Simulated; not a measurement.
**Localised basis functions on Σ13 (111) twist boundary in Si (312 atoms)**

The cell holds 312 atoms: 312 Si. Cell: a = 13.846 Å, b = 13.846 Å, c = 37.386 Å, α = 90.0°, β = 90.0°, γ = 120.0°. It derives from Si (diamond-structure). diamond-structure Si (a = 5.431 A); two grains turned against each other by 27.80 deg about [111]; 1 x 1 coincidence cells, 2 lattice periods a grain, two boundaries a cell, upper grain shifted by [0, 0] of the boundary cell and opened by 0.3 A, one atom of each pair nearer than 1.764 A removed; annealed from 300 K for 3 ps and minimised with a classical potential (cell length normal to the plane free). Regions: lower grain, 156 atoms (156 Si); upper grain, 156 atoms (156 Si). The structure's axis is c.

| Quantity | Value |
| --- | --- |
| method | Kohn-Sham DFT, PBE, PAW (set soft_2), plane waves (and 3 further levels or steps) |
| program | unnamed code |
| settings of one run | cutoff 420 eV, 1×1×1 k-mesh, Gaussian occupations, smearing width 0.05 eV, threads 4, repeats 1×1×1 |
| cost | 10 runs, 53 min in all on 4 threads of Arm Neoverse V2, shared host (the runs of this entry) |
| notes | One k-point samples the zone, so gaps and level spacings can miss the band edges. The program’s warnings: gemm arenas ram narrowed and structure snapped to symmetry. Levels near the Fermi energy are neither full nor empty under the smearing, so no gap is quoted. The host structure and its lattice constant were typed by rule, without a check against the phase diagram. Only the Γ point is sampled, in a cell whose shortest periodic width is 12 Å, which is coarse for a cell with partly filled levels. |
| free energy per atom | -635.7347 eV/atom |
| density | 2.344 g/cm³ |
| pressure | 1.422 GPa |
| r.m.s. force component | 0.1215 eV/Å |
| wall time of the 10 DFT runs | 53 min |

Against plane waves at 420 eV, the forces differ by 0.88 meV/Å (0.73 %) with support functions medium. Differences between support functions and plane waves include what basis error the plane-wave run still has.

[Hosts, paths, dates, database ids (printed as entryN), source tags and the programs' standing remarks are cut or masked in the printed files.]
